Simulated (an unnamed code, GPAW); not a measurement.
# Ballistic transport through propane-1,3-dithiol between two Pd chains, from relaxation to T(E), part 3 of 4

How well does propane-1,3-dithiol between two Pd chains conduct once its atoms have relaxed, and how much do cheaper levels lose?

GPAW 26.7.0 and the unnamed code; unnamed-code plane waves; relaxation of the junction with the lead ends held; PAW set soft_1 (the session's first sound run).

So far. Step 2 (Relaxation): The relaxation lowered the energy of the cell by 2.69 eV.

## Step 4: Double-zeta polarised basis

Localised orbitals split the wire into layers that couple to their neighbours alone, which is what the Green's function method needs; double zeta with polarisation is the usual level for numbers.

This step: GPAW LCAO, PAW setups; Landauer transmission from Green's functions with principal layers (ASE), zero bias (GPAW 26.7.0).

run.py reads:

```python
import json
import numpy as np
from ase import Atoms
from ase.transport.calculators import TransportCalculator
from gpaw import GPAW, FermiDirac
from gpaw.lcao.tools import get_lcao_hamiltonian
from scipy.linalg import eigh

# The junction with lead layers at both ends, along the third cell vector
device = Atoms(
    ['Pd', 'Pd', 'Pd', 'Pd', 'Pd', 'Pd', 'Pd', 'Pd', 'S', 'H', 'H', 'C', 'H', 'C', 'H', 'C', 'H', 'H', 'S', 'Pd', 'Pd', 'Pd', 'Pd', 'Pd', 'Pd', 'Pd', 'Pd'],
    positions=[
        [5.99708, 6.24264, 1.25000],
        [5.99708, 6.24264, 3.75000],
        [5.99708, 6.24264, 6.25000],
        [5.99708, 6.24264, 8.75000],
        [5.99708, 6.24264, 11.25000],
        [5.99708, 6.24264, 13.75000],
        [6.44909, 4.90069, 15.94392],
        [4.85733, 6.90286, 16.01178],
        [5.19349, 5.47678, 17.74506],
        [6.27129, 7.24814, 19.06558],
        [7.15454, 5.70488, 19.17983],
        [6.15943, 6.16610, 19.20001],
        [4.41093, 6.30496, 20.47652],
        [5.39621, 5.81732, 20.49455],
        [5.20827, 4.73410, 20.52536],
        [6.14413, 6.23119, 21.78451],
        [7.10374, 5.70246, 21.86867],
        [6.34207, 7.31060, 21.79934],
        [5.09244, 5.78178, 23.24526],
        [5.60992, 6.80385, 25.12663],
        [6.24474, 5.58396, 27.26630],
        [5.99708, 6.24264, 29.68592],
        [5.99708, 6.24264, 32.18592],
        [5.99708, 6.24264, 34.68592],
        [5.99708, 6.24264, 37.18592],
        [5.99708, 6.24264, 39.68592],
        [5.99708, 6.24264, 42.18592]],
    cell=[[11.99415, 0.0, 0.0], [0.0, 12.48529, 0.0], [0.0, 0.0, 43.43592]],
    pbc=True)

# One principal layer of the lead: the first 5 atoms of the device
lead = Atoms(
    ['Pd', 'Pd', 'Pd', 'Pd', 'Pd'],
    positions=[
        [5.99708, 6.24264, 1.25000],
        [5.99708, 6.24264, 3.75000],
        [5.99708, 6.24264, 6.25000],
        [5.99708, 6.24264, 8.75000],
        [5.99708, 6.24264, 11.25000]],
    cell=[[11.99415, 0.0, 0.0], [0.0, 12.48529, 0.0], [0.0, 0.0, 12.5]],
    pbc=True)

settings = dict(mode='lcao', basis='dzp', xc='PBE', h=0.2,
                occupations=FermiDirac(0.1), maxiter=250,
                mixer=dict(beta=0.1, nmaxold=8, weight=100.0),
                convergence=dict(density=0.0001))
energies = np.arange(-2, 2 + 1e-9, 0.025)
eta = 0.0001
n1, n2 = 1, 1
# k and -k transmit alike, so half of the mesh across the current serves
mesh = [(i, j) for i in range(n1) for j in range(n2) if (i, j) <= (-i % n1, -j % n2)]
weights = np.array([1 if (i, j) == (-i % n1, -j % n2) else 2 for i, j in mesh]) / (n1 * n2)


def ground_state(atoms, size, txt):
    atoms.calc = GPAW(kpts={'size': size, 'gamma': True}, symmetry={'tolerance': 1e-3}, txt=txt, **settings)
    atoms.get_potential_energy()
    return atoms.calc.get_fermi_level()


def blocks(atoms, fermi, points, nz, cells):
    """H - E_F S and S between cell 0 and the cells above it, at each point across the current."""
    kz = np.arange(nz) / nz
    calc = atoms.calc.fixed_density(kpts=[(*k, z) for k in points for z in kz], symmetry='off', txt=None)
    H, S = get_lcao_hamiltonian(calc)
    H = (H - fermi * S).reshape(len(H), len(points), nz, *S.shape[1:])
    S = S.reshape(H.shape[1:])
    phases = [np.exp(-2j * np.pi * kz * R) / nz for R in cells]
    return [(np.einsum('skzij,z->ksij', H, p), np.einsum('kzij,z->kij', S, p)) for p in phases]


def pair(a, b):
    return np.block([[a, b], [b.T.conj(), a]])


def count_channels(h, s, cells, nk=240):
    """Half the number of times that the lead's bands cross each energy, unfolded to its shortest repeat."""
    b = len(h) // cells
    bands = []
    for k in (np.arange(nk + 1) + 0.5) / nk:
        hk, sk = h[:b, :b].copy(), s[:b, :b].copy()
        for R in range(1, cells):
            phase, block = np.exp(2j * np.pi * k * R), slice(R * b, (R + 1) * b)
            hk += h[:b, block] * phase + (h[:b, block] * phase).T.conj()
            sk += s[:b, block] * phase + (s[:b, block] * phase).T.conj()
        w, u = eigh(sk)
        x = u[:, w > 1e-5] / w[w > 1e-5]**0.5  # drop near-dependent combinations
        bands.append(np.r_[eigh(x.T.conj() @ hk @ x, eigvals_only=True), [1e9] * (w <= 1e-5).sum()])
    below = np.array(bands)[:, :, None] < energies
    return (below[1:] != below[:-1]).sum((0, 1)) / 2


fermi_lead = ground_state(lead, (1, 1, 9), 'lead.txt')
fermi_device = ground_state(device, (1, 1, 2), 'device.txt')
T, channels, eigen, tail, misfit, shifts = [], [], [], 0.0, 0.0, []
for first in range(0, len(mesh), 152):
    points = [(i / n1, j / n2) for i, j in mesh[first:first + 152]]
    (H0k, S0k), (H1k, S1k), (H2k, _) = blocks(lead, fermi_lead, points, 5, range(3))
    [(Hk, Sk)] = blocks(device, fermi_device, points, 2, [0])
    tail = max(tail, abs(H2k).max())
    for H0, S0, H1, S1, H, S in zip(H0k, S0k, H1k, S1k, Hk, Sk):
        n = len(S0)
        # Shift the lead onto the potential of the device's first layer
        shift = ((H[:, 0, 0] - H0[:, 0, 0]) / S0[0, 0]).real.mean()
        shifts.append(shift)
        misfit = max(misfit, abs(H[:, :n, :n] - H0 - shift * S0).max())
        Tk, Ck, Ek = [], [], []
        for s in range(len(H)):
            t = s % len(H0)  # a lead without moments serves both spins
            h1, s1 = pair(H0[t] + shift * S0, H1[t] + shift * S1), pair(S0, S1)
            leads = dict(h1=h1, s1=s1, energies=energies, eta=eta, eta1=eta, eta2=eta)
            calc = TransportCalculator(h=H[s], s=S, eigenchannels=3, **leads)
            Tk.append(calc.get_transmission())
            Ek.append(np.sort(calc.eigenchannels_ne, axis=0)[::-1])
            Ck.append(count_channels(h1, s1, 10))
        T.append(Tk)
        channels.append(Ck)
        eigen.append(Ek)
T, channels = np.array(T), np.array(channels)
mean, open_channels = np.einsum('kse,k->se', T, weights), np.einsum('kse,k->se', channels, weights)

print(f'basis functions: device {len(S)}, principal layer {n}')
print(f'Fermi level: lead {fermi_lead:.4f} eV, device {fermi_device:.4f} eV; lead shifted by {np.mean(shifts):.4f} eV')
print(f'largest coupling past the next layer {tail:.2e} eV, largest misfit of the first layer {misfit:.3f} eV')
print('  E-E_F (eV)   ' + 'T (one spin)  channels')
for e, t, c in zip(energies, mean.T, open_channels.T):
    print(f'{e:10.3f}  ', *[f'{x:11.4e}' for x in t], *[f'{x:9.4f}' for x in c])

kT = 8.617333e-5 * 300
fine = np.linspace(energies[0], energies[-1], 4001)
both = np.exp(np.interp(fine, energies, np.log(np.maximum(mean.sum(0) * 2 / len(mean), 1e-30))))
fermi = lambda mu: 1 / (1 + np.exp(np.clip((fine - mu) / kT, -200, 200)))
slope = fermi(0) * (1 - fermi(0)) / kT
G = np.trapezoid(both * slope, fine) / 2
seebeck = -np.trapezoid(both * slope * fine, fine) / (2 * G * 300) * 1e6
print(f'conductance at 300 K: {G:.5g} G0 a cell; thermopower {seebeck:.4g} uV/K')
bias = [0.1, 0.2, 0.5, 1.0, 1.5, 2.0]
current = [38.74 * np.trapezoid(both * (fermi(V / 2) - fermi(-V / 2)), fine) for V in bias]
for V, I in zip(bias, current):
    print(f'current from the zero-bias T(E) at {V} V: {I:.5g} uA')
zero = abs(energies).argmin()
json.dump(dict(energies=energies.tolist(), T=mean.tolist(), channels=open_channels.tolist(), G=G, seebeck=seebeck,
               bias=bias, current=current, tail=tail, misfit=misfit, shift=np.mean(shifts), n_device=len(S), n_lead=n,
               fermi=[fermi_lead, fermi_device], energy=device.get_potential_energy(),
               moments=device.get_magnetic_moments().tolist(), mesh=mesh, weights=weights.tolist(),
               T_k=T[:, :, zero].tolist(), eigen=np.array(eigen[0]).tolist()), open('result.json', 'w'))
```

Run with:

```
> OMP_NUM_THREADS=1 OPENBLAS_NUM_THREADS=1 python run.py
```

What it wrote:

```text
basis functions: device 527, principal layer 135
Fermi level: lead -4.4973 eV, device -4.2901 eV; lead shifted by -0.0015 eV
largest coupling past the next layer 1.07e-04 eV, largest misfit of the first layer 0.184 eV
  E-E_F (eV)   T (one spin)  [channel counts left out]
    -2.000    3.7413e-02
    -1.975    3.8250e-02
    -1.950    3.8544e-02
    -1.925    3.8378e-02
    -1.900    3.7855e-02
    -1.875    3.7327e-02
    -1.850    3.6913e-02
    -1.825    3.6846e-02
    -1.800    3.7322e-02
    -1.775    3.8548e-02
    -1.750    4.0770e-02
    -1.725    4.4331e-02
    -1.700    4.9739e-02
    -1.675    5.7787e-02
    -1.650    6.9738e-02
    -1.625    8.7412e-02
[...]
1.825    1.7218e-02
     1.850    1.6899e-02
     1.875    1.6587e-02
     1.900    1.6280e-02
     1.925    1.5978e-02
     1.950    1.5681e-02
     1.975    1.5386e-02
     2.000    1.5092e-02
conductance at 300 K: 0.10677 G0 a cell; thermopower 1.279 uV/K
current from the zero-bias T(E) at 0.1 V: 0.82983 uA
current from the zero-bias T(E) at 0.2 V: 1.6645 uA
current from the zero-bias T(E) at 0.5 V: 3.9248 uA
current from the zero-bias T(E) at 1.0 V: 6.5052 uA
current from the zero-bias T(E) at 1.5 V: 7.9916 uA
current from the zero-bias T(E) at 2.0 V: 10.16 uA
```

This step gave:

```yaml
conductance: 0.1068 G₀
largest_coupling_past_the_next_principal_layer: 1.07e-4 eV
largest_misfit_of_the_first_principal_layer: 0.1843 eV
shift_that_aligns_the_lead: -0.001498 eV
basis_functions_of_the_junction: 527
basis_functions_of_a_principal_layer: 135
transmission_at_the_fermi_level_one_spin: 0.1055
```

One spin. Table of transmission, zone mean by energy, zero at the Fermi level:

| energy (eV) | transmission, zone mean |
| --- | --- |
| -2.000 | 0.0374 |
| -1.800 | 0.0373 |
| -1.600 | 0.114 |
| -1.525 | 0.227 |
| -1.400 | 0.0821 |
| -1.200 | 0.0489 |
| -1.025 | 0.0934 |
| -1.000 | 0.0898 |
| -0.800 | 0.0615 |
| -0.600 | 0.0169 |
| -0.400 | 0.0552 |
| -0.200 | 0.109 |
| -0.125 | 0.118 |
| 0.000 | 0.105 |
| 0.200 | 0.0795 |
| 0.400 | 0.0692 |
| 0.600 | 0.0568 |
| 0.800 | 0.0448 |
| 1.000 | 0.0356 |
| 1.200 | 0.0290 |
| 1.400 | 0.0242 |
| 1.600 | 0.0205 |
| 1.800 | 0.0175 |
| 2.000 | 0.0151 |

Not self-consistent under bias; the bias window is split evenly. Table of current through one cell, from the zero-bias transmission by bias:

```
bias (V)  current through one cell, from the zero-bias transmission (μA)
   0.100                                                           0.830
   0.200                                                            1.66
   0.500                                                            3.92
   1.000                                                            6.51
   1.500                                                            7.99
   2.000                                                            10.2
```

The transmission of the three most open eigenchannels by energy, zero at the Fermi level:

```csv
energy (eV),channel 1,channel 2,channel 3
-2.000,0.0373,9.2e-5,2.4e-5
-1.900,0.0377,1.1e-4,2.1e-5
-1.800,0.0372,1.1e-4,1.3e-5
-1.700,0.0496,9.2e-5,1.6e-6
-1.600,0.113,8.2e-5,3.6e-5
-1.500,0.220,9.1e-5,1.7e-5
-1.400,0.0821,1.1e-5,1.6e-8
-1.300,0.0456,1.2e-4,3.2e-5
-1.200,0.0482,6.2e-4,9.4e-5
-1.100,0.0607,0.00321,9.8e-5
-1.000,0.0863,0.00314,3.9e-4
-0.900,0.0749,0.00165,7.2e-4
-0.800,0.0552,0.00567,6.6e-4
-0.700,0.0120,0.00439,5.1e-4
-0.600,0.0125,0.00401,3.4e-4
-0.500,0.0279,0.00326,2.2e-4
-0.400,0.0486,0.00575,8.8e-4
-0.300,0.0815,0.00294,6.0e-4
-0.200,0.0976,0.0112,2.4e-4
-0.100,0.0676,0.0469,1.2e-4
0.000,0.0907,0.0147,6.0e-5
0.100,0.111,0.00431,1.4e-5
0.200,0.0795,3.5e-11,0
0.300,0.0747,3.4e-11,0
0.400,0.0692,3.3e-11,0
0.500,0.0632,3.1e-11,0
0.600,0.0568,3.0e-11,0
0.700,0.0506,2.8e-11,0
0.800,0.0448,2.6e-11,0
0.900,0.0398,2.4e-11,0
1.000,0.0356,2.2e-11,0
1.100,0.0320,1.9e-11,0
1.200,0.0290,1.7e-11,0
1.300,0.0264,1.4e-11,0
1.400,0.0242,1.2e-11,0
1.500,0.0222,9.1e-12,0
1.600,0.0205,6.5e-12,0
1.700,0.0189,4.1e-12,0
1.800,0.0175,2.0e-12,0
1.900,0.0163,0,0
2.000,0.0151,0,0
```

Couplings past the next layer reach 1.1e-4 eV, small enough to drop; the matrix elements of the cell's first layer differ from the bulk lead's by up to 0.18 eV. That layer keeps its own values in the calculation, and only beyond it is the lead taken as perfect. The Fermi levels of lead and junction count from different zeros of potential, one for each periodic cell; with both set to zero, the small remaining shift is what aligns them. By hand: G = 0.1068 × 77.48 μS = 8.27 μS, a resistance of 121 kΩ; at 0.1 V a linear junction would pass 0.827 μA, and the integral over the bias window gives 0.830 μA.

## Step 5: Single-zeta polarised basis

The second zeta is dropped, the polarisation orbitals stay.

run.py: that of step 4 with these lines changed.

```diff
@@ -54,3 +54,3 @@
 
-settings = dict(mode='lcao', basis='dzp', xc='PBE', h=0.2,
+settings = dict(mode='lcao', basis='szp(dzp)', xc='PBE', h=0.2,
                 occupations=FermiDirac(0.1), maxiter=250,
```

What it wrote:

```text
basis functions: device 309, principal layer 75
Fermi level: lead -4.6573 eV, device -4.5565 eV; lead shifted by 0.0005 eV
largest coupling past the next layer 1.09e-04 eV, largest misfit of the first layer 0.147 eV
  E-E_F (eV)   T (one spin)  [channel counts left out]
    -2.000    4.6606e-02
    -1.975    4.8890e-02
    -1.950    5.0234e-02
    -1.925    5.0899e-02
    -1.900    5.1345e-02
    -1.875    5.1989e-02
    -1.850    5.3343e-02
    -1.825    5.5882e-02
    -1.800    6.0172e-02
    -1.775    6.6989e-02
    -1.750    7.7510e-02
    -1.725    9.3570e-02
    -1.700    1.1790e-01
    -1.675    1.5363e-01
    -1.650    1.9911e-01
    -1.625    2.4948e-01
[...]
1.825    1.8957e-02
     1.850    1.8773e-02
     1.875    1.8599e-02
     1.900    1.8433e-02
     1.925    1.8277e-02
     1.950    1.8129e-02
     1.975    1.7990e-02
     2.000    1.7859e-02
conductance at 300 K: 0.11056 G0 a cell; thermopower 10.15 uV/K
current from the zero-bias T(E) at 0.1 V: 0.84763 uA
current from the zero-bias T(E) at 0.2 V: 1.6447 uA
current from the zero-bias T(E) at 0.5 V: 3.4036 uA
current from the zero-bias T(E) at 1.0 V: 4.7355 uA
current from the zero-bias T(E) at 1.5 V: 6.124 uA
current from the zero-bias T(E) at 2.0 V: 7.6987 uA
```

Numbers from this step:

* conductance: 0.1106 G₀
* largest coupling past the next principal layer: 1.09e-4 eV
* largest misfit of the first principal layer: 0.1475 eV
* shift that aligns the lead: 5.49e-4 eV
* basis functions of the junction: 309
* basis functions of a principal layer: 75
* transmission at the Fermi level (one spin): 0.1144

One spin. Table of transmission, zone mean by energy, zero at the Fermi level:

energy (eV), transmission, zone mean and a bar:
```
   -2.000      0.047 ####
   -1.800      0.060 ######
   -1.625      0.249 ##############################
   -1.600      0.246 ##############################
   -1.400      0.055 #####
   -1.200      0.024 #
   -1.000      0.038 ###
   -0.800      0.043 ###
   -0.700      0.066 ######
   -0.600      0.022 #
   -0.400      0.016 
   -0.200      0.085 #########
   -0.100      0.124 ##############
    0.000      0.114 #############
    0.200      0.056 #####
    0.400      0.046 ####
    0.600      0.042 ###
    0.800      0.038 ###
    1.000      0.032 ##
    1.200      0.028 #
    1.400      0.024 #
    1.600      0.021 #
    1.800      0.019 
    2.000      0.018
```

Not self-consistent under bias; the bias window is split evenly. Table of current through one cell, from the zero-bias transmission by bias:

```
bias (V)  current through one cell, from the zero-bias transmission (μA)
   0.100                                                           0.848
   0.200                                                            1.64
   0.500                                                            3.40
   1.000                                                            4.74
   1.500                                                            6.12
   2.000                                                            7.70
```

Transmission of the three most open eigenchannels against energy, zero at the Fermi level:

```
energy (eV)  channel 1  channel 2  channel 3
     -2.000     0.0464     1.4e-4     1.5e-5
     -1.900     0.0512     1.5e-4     7.3e-6
     -1.800     0.0600     1.3e-4     1.1e-7
     -1.700      0.118     1.3e-4     2.7e-5
     -1.600      0.245     9.3e-4     2.7e-5
     -1.500     0.0891     4.7e-6     2.6e-6
     -1.400     0.0547     2.9e-5     5.5e-6
     -1.300     0.0630     1.5e-4     3.4e-5
     -1.200     0.0235     8.4e-4     2.4e-5
     -1.100     0.0220    0.00118     1.3e-4
     -1.000     0.0370     7.2e-4     3.8e-4
     -0.900     0.0486    0.00301     4.5e-4
     -0.800     0.0316     0.0110     5.6e-4
     -0.700     0.0635    0.00140     7.8e-4
     -0.600     0.0203    0.00170     8.5e-6
     -0.500     0.0199    0.00375     1.6e-4
     -0.400     0.0150     9.2e-4     2.3e-4
     -0.300     0.0109    0.00132     9.7e-7
     -0.200     0.0758    0.00903     2.1e-4
     -0.100     0.0725     0.0510     1.4e-4
      0.000      0.103     0.0112     4.4e-5
      0.100     0.0638    1.0e-10          0
      0.200     0.0556          0          0
      0.300     0.0498          0          0
      0.400     0.0464          0          0
      0.500     0.0443          0          0
      0.600     0.0424          0          0
      0.700     0.0402          0          0
      0.800     0.0377          0          0
      0.900     0.0350          0          0
      1.000     0.0323          0          0
      1.100     0.0298          0          0
      1.200     0.0275          0          0
      1.300     0.0255          0          0
      1.400     0.0238          0          0
      1.500     0.0223          0          0
      1.600     0.0211          0          0
      1.700     0.0200          0          0
      1.800     0.0192          0          0
      1.900     0.0184          0          0
      2.000     0.0179          0          0
```

The conductance, 0.111 G₀, lies 3.6 % above that of the dzp run.

## Step 6: Minimal basis

The minimal basis is the cheapest rung: no second zeta and no polarisation.

run.py: that of step 5 with these lines changed.

```diff
@@ -54,3 +54,3 @@
 
-settings = dict(mode='lcao', basis='szp(dzp)', xc='PBE', h=0.2,
+settings = dict(mode='lcao', basis='sz(dzp)', xc='PBE', h=0.2,
                 occupations=FermiDirac(0.1), maxiter=250,
```

What it wrote:

```text
basis functions: device 218, principal layer 60
Fermi level: lead -4.6824 eV, device -4.5971 eV; lead shifted by 0.0008 eV
largest coupling past the next layer 1.08e-04 eV, largest misfit of the first layer 0.148 eV
  E-E_F (eV)   T (one spin)  channels
    -2.000    2.9767e-02    3.0000
    -1.975    3.0701e-02    3.0000
    -1.950    3.1237e-02    3.0000
[...]
1.975    1.5912e-02    1.0000
     2.000    1.5825e-02    1.0000
conductance at 300 K: 0.086586 G0 a cell; thermopower 6.884 uV/K
current from the zero-bias T(E) at 0.1 V: 0.66285 uA
current from the zero-bias T(E) at 0.2 V: 1.282 uA
current from the zero-bias T(E) at 0.5 V: 2.7519 uA
current from the zero-bias T(E) at 1.0 V: 3.923 uA
current from the zero-bias T(E) at 1.5 V: 4.9603 uA
current from the zero-bias T(E) at 2.0 V: 6.2755 uA
```

Numbers from this step:

```yaml
conductance: 0.08659 G₀
largest_coupling_past_the_next_principal_layer: 1.08e-4 eV
largest_misfit_of_the_first_principal_layer: 0.1479 eV
shift_that_aligns_the_lead: 8.09e-4 eV
basis_functions_of_the_junction: 218
basis_functions_of_a_principal_layer: 60
transmission_at_the_fermi_level_one_spin: 0.08877
open_channels_of_the_lead_at_the_fermi_level_one_spin: 4
```

The conductance, 0.0866 G₀, lies 19 % below that of the dzp run.

## Step 7: RPBE in the dzp basis: xc = "RPBE"

Back in the dzp basis, the functional changes from PBE to RPBE, to set the spread between functionals beside that between bases.

run.py: that of step 6 with these lines changed.

```diff
@@ -54,3 +54,3 @@
 
-settings = dict(mode='lcao', basis='sz(dzp)', xc='PBE', h=0.2,
+settings = dict(mode='lcao', basis='dzp', xc='RPBE', h=0.2,
                 occupations=FermiDirac(0.1), maxiter=250,
```

What it wrote:

```text
basis functions: device 527, principal layer 135
Fermi level: lead -4.3411 eV, device -4.1493 eV; lead shifted by -0.0010 eV
largest coupling past the next layer 1.02e-04 eV, largest misfit of the first layer 0.171 eV
  E-E_F (eV)   T (one spin)  [channel counts left out]
    -2.000    3.9342e-02
    -1.975    4.0353e-02
    -1.950    4.0772e-02
[...]
1.975    1.5408e-02
     2.000    1.5098e-02
conductance at 300 K: 0.10307 G0 a cell; thermopower 1.136 uV/K
current from the zero-bias T(E) at 0.1 V: 0.80108 uA
current from the zero-bias T(E) at 0.2 V: 1.6048 uA
current from the zero-bias T(E) at 0.5 V: 3.7994 uA
current from the zero-bias T(E) at 1.0 V: 6.2145 uA
current from the zero-bias T(E) at 1.5 V: 7.649 uA
current from the zero-bias T(E) at 2.0 V: 9.7543 uA
```

Numbers from this step:

```yaml
conductance: 0.1031 G₀
largest_coupling_past_the_next_principal_layer: 1.02e-4 eV
largest_misfit_of_the_first_principal_layer: 0.1707 eV
shift_that_aligns_the_lead: -0.001035 eV
basis_functions_of_the_junction: 527
basis_functions_of_a_principal_layer: 135
transmission_at_the_fermi_level_one_spin: 0.1017
```

The conductance, 0.103 G₀, lies 3.5 % below that of the dzp run.

[end of part 3 of 4]

[Logs are printed without paths, hosts, clocks, repeated set-up lines and the standing remarks that a program may print on its own settings, such as how far it seeks lower states.]

[Hosts, paths, dates, database ids (printed as entryN), source tags and the programs' standing remarks are cut or masked in the printed files.]
